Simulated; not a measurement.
# Changed inputs in constrained RPA: RuSe2 (1T sheet), part 2 of 2

What does U in RuSe2 (1T sheet) depend on besides the window?

Constrained RPA on LDA, plane waves, PAW.

So far. Step 4 (Changed: accuracy high): On the Ru t2g shell, screening brings the on-site interaction from 14.9 eV down to U = 3.77 eV. Step 5 (Changed: smooth pair densities): On the Ru t2g shell, screening brings the on-site interaction from 14.9 eV down to U = 3.79 eV.

## 7. Changed: strain +1.5%

The cell differs from the one that the last finished run ended in (a 3.488 → 3.540 Å, b 3.488 → 3.540 Å).

The input, input.yaml:

```yaml
crystal:
  lattice:
    - [0.0, 2.5032288904, 2.5032288904]
    - [2.5032288904, -2.5032288904, 0.0]
    - [17.28985399, 17.28985399, -17.28985399]
  atoms:
    - { symbol: Ru, position: [0.0, 0.0, 0.3184544851] }
    - { symbol: Se, position: [0.3333333333, 0.6666666667, 0.3651973607] }
    - { symbol: Se, position: [0.6666666667, 0.3333333333, 0.2717116095] }
  periodic: [true, true, false]
kpoints:
  mp_grid: { grid: [12, 12, 1] }
hamiltonian:
  xc: lda
scf:
  occupations: { method: gaussian, width: 0.08 }
  n_extra_bands: 19
  max_iter: 150
  lower_state_search: "off"
output:
  crpa:
    kmesh: [6, 6, 1]
    target_bands: [v8, c1]
    projections:
      - { species: Ru, l: d, shell: 4, orbitals: [dxz, dyz, dxy] }
      - { species: Se, l: p, shell: 4 }
  local_orbitals:
    kmesh: [12, 12, 1]
    orbitals:
      - { species: Ru, l: d, shell: 4, orbitals: [dxz, dyz, dxy] }
      - { species: Se, l: p, shell: 4 }
    window: { bands: [v8, c1] }
    seedname: lo
```

On the command line:

```
$ dft run input.yaml --threads 4 --pin off --max-ram 14745MiB --backend cpu --events-out ev --progress --plain --runs-dir out
```

Numbers of over 12 decimals in the logs are rounded to 6 here.

Log:

```text
[...]
Crystal: 3 atoms, lattice volume = 325.023 Å³
Basis set: ecut = 420 eV, 6299 PW (Γ)
Bands: 43, of which v1, the nominal top of the filled ones, is band 24 counted from 1 (23 counted from 0)
Symmetry: 12 space group operations
[...]
k-points: 19 of 144
[...]
screened: U = 3.4789 eV, U' = 2.6097 eV, J = 0.2921 eV
      screened, to within: U = 6.9e-3 eV, U' = 6.9e-3 eV, J = 8.5e-4 eV
      bare: V = 10.5770 eV, V' = 8.8829 eV, J = 0.4848 eV
    Site 2, 4P, 3 of 3 p orbitals (Wannier functions 7, 8, 9; wannier90's mr 1, 2, 3):
      screened: U = 3.4789 eV, U' = 2.6097 eV, J = 0.2921 eV
      screened, to within: U = 6.9e-3 eV, U' = 6.9e-3 eV, J = 8.5e-4 eV
      bare: V = 10.5770 eV, V' = 8.8829 eV, J = 0.4848 eV
[...]
[key lines of the parts left out:]
SCF converged after 8 iterations
Free energy (F): -16524.821238 eV
Fermi energy:    -5.230139 eV
```

Wall time 11 min (4 threads of Arm Neoverse V1, shared host); peak memory 2.1 GiB.

This step gave:

```yaml
u: 3.743 eV
u_prime_inter_orbital: 2.870 eV
j: 0.4238 eV
bare_v: 14.96 eV
bare_j: 0.5937 eV
stated_bound_on_u: 0.009280 eV
u_over_bare_v: 0.2501
electrons_in_the_window: 16
head_of_the_constrained_inverse_dielectric_matrix: 0.5912
least_eigenvalue_of_the_projection_s_overlap: 0.3030
target_functions: 9
bands_in_the_sums: 50
r_m_s_miss_of_the_model_bands: 0.001683 eV
width_of_the_target_bands: 6.289 eV
weight_of_the_projected_orbitals_in_the_window: 0.9574
```

On the Ru t2g shell, screening brings the on-site interaction from 15.0 eV down to U = 3.74 eV.

## 8. Changed: r2SCAN

This step: constrained RPA on r2SCAN, plane waves, PAW.

input.yaml, the sections that differ from step 7:

```yaml
crystal:
  lattice:
    - [0.0, 2.46623536, 2.46623536]
    - [2.46623536, -2.46623536, 0.0]
    - [17.28985399, 17.28985399, -17.28985399]
  atoms:
    - { symbol: Ru, position: [0.0, 0.0, 0.3184544851] }
    - { symbol: Se, position: [0.3333333333, 0.6666666667, 0.3651973607] }
    - { symbol: Se, position: [0.6666666667, 0.3333333333, 0.2717116095] }
  periodic: [true, true, false]
hamiltonian:
  xc: r2scan
output:
  crpa:
    kmesh: [6, 6, 1]
    target_bands: [v8, c1]
    projections:
      - { species: Ru, l: d, shell: 4, orbitals: [dxz, dyz, dxy] }
      - { species: Se, l: p, shell: 4 }
# kpoints, scf: as in step 7
```

Log:

```text
[...]
Crystal: 3 atoms, lattice volume = 315.487 Å³
Basis set: ecut = 500 eV, 8017 PW (Γ), exchange–correlation on 108×108×900 points (64 copies of the dense FFT grid, shifted against one another)
Bands: 43, of which v1, the nominal top of the filled ones, is band 24 counted from 1 (23 counted from 0)
Symmetry: 12 space group operations
[...]
k-points: 19 of 144
[...]
screened: U = 3.7922 eV, U' = 2.8937 eV, J = 0.3108 eV
      screened, to within: U = 8.4e-3 eV, U' = 8.4e-3 eV, J = 1.1e-3 eV
      bare: V = 10.7137 eV, V' = 9.0306 eV, J = 0.5050 eV
    Site 2, 4P, 3 of 3 p orbitals (Wannier functions 7, 8, 9; wannier90's mr 1, 2, 3):
      screened: U = 3.7922 eV, U' = 2.8937 eV, J = 0.3108 eV
      screened, to within: U = 8.4e-3 eV, U' = 8.4e-3 eV, J = 1.1e-3 eV
      bare: V = 10.7137 eV, V' = 9.0306 eV, J = 0.5050 eV
[...]
[key lines of the parts left out:]
SCF converged after 8 iterations
Free energy (F): -16847.269214 eV
Fermi energy:    -5.192568 eV
```

Wall time 20 min (4 threads); peak memory 2.7 GiB.

Numbers from this step:

```yaml
u: 4.086 eV
u_prime_inter_orbital: 3.187 eV
j: 0.4382 eV
bare_v: 15.19 eV
bare_j: 0.6061 eV
stated_bound_on_u: 0.01027 eV
u_over_bare_v: 0.2689
electrons_in_the_window: 16.00
head_of_the_constrained_inverse_dielectric_matrix: 0.6199
least_eigenvalue_of_the_projection_s_overlap: 0.3097
target_functions: 9
bands_in_the_sums: 50
width_of_the_target_bands: 6.752 eV
weight_of_the_projected_orbitals_in_the_window: 0.9586
```

On the Ru t2g shell, screening brings the on-site interaction from 15.2 eV down to U = 4.09 eV.

## 9. Side by side

Times are wall times on 4 threads of Arm Neoverse V1, shared host, good to a factor of about two.

```
                  run  bare V (eV)  U (eV)  J (eV)  bound on U (eV)  width (eV)     time
        target window        14.95   3.771   0.423           0.0092        6.59  9.3 min
           3×3×1 mesh        15.05   3.954   0.429           0.0107        6.59     76 s
        accuracy high        14.95   3.771   0.423           0.0006        6.59   16 min
smooth pair densities        14.95   3.787   0.432           0.0059        6.59  8.8 min
         strain +1.5%        14.96   3.743   0.424           0.0093        6.29   11 min
               r2SCAN        15.19   4.086   0.438           0.0103        6.75   20 min
```

## 10. Outcome

* target window: U 3.77 eV, J 0.42 eV
* 3×3×1 mesh: U 3.95 eV, J 0.43 eV
* accuracy high: U 3.77 eV, J 0.42 eV
* smooth pair densities: U 3.79 eV, J 0.43 eV
* strain +1.5%: U 3.74 eV, J 0.42 eV
* r2SCAN: U 4.09 eV, J 0.44 eV

3×3×1 mesh moves U by +0.18 eV at 0.14 times the time. Accuracy high moves U by +0.001 eV (within the solver's bounds, for the mean over orbitals). Smooth pair densities moves U by +0.02 eV. Strain +1.5% moves U by −0.03 eV. r2SCAN moves U by +0.32 eV at 2.1 times the time. The printed bound covers the solver alone, not the mesh, and no denser mesh than the base was run. The parent state is non-magnetic and the interaction static (zero frequency); U depends on the window and the orbitals, so it belongs to this model alone. A window that holds the anion p bands defines a model with explicit ligands; its U belongs to that model and is not the U of DFT+U.

[Paths, hosts, dates, memory and timing lines, banners, echoed tables and standing remarks are left out of the program output.]

[Logs are printed without paths, hosts, clocks, repeated set-up lines and the standing remarks that a program may print on its own settings, such as how far it seeks lower states.]

[Runs of the session that timed out or met a known fault of the program may be left out.]

[Hosts, paths, dates, database ids (printed as entryN), source tags and the programs' standing remarks are cut or masked in the printed files.]
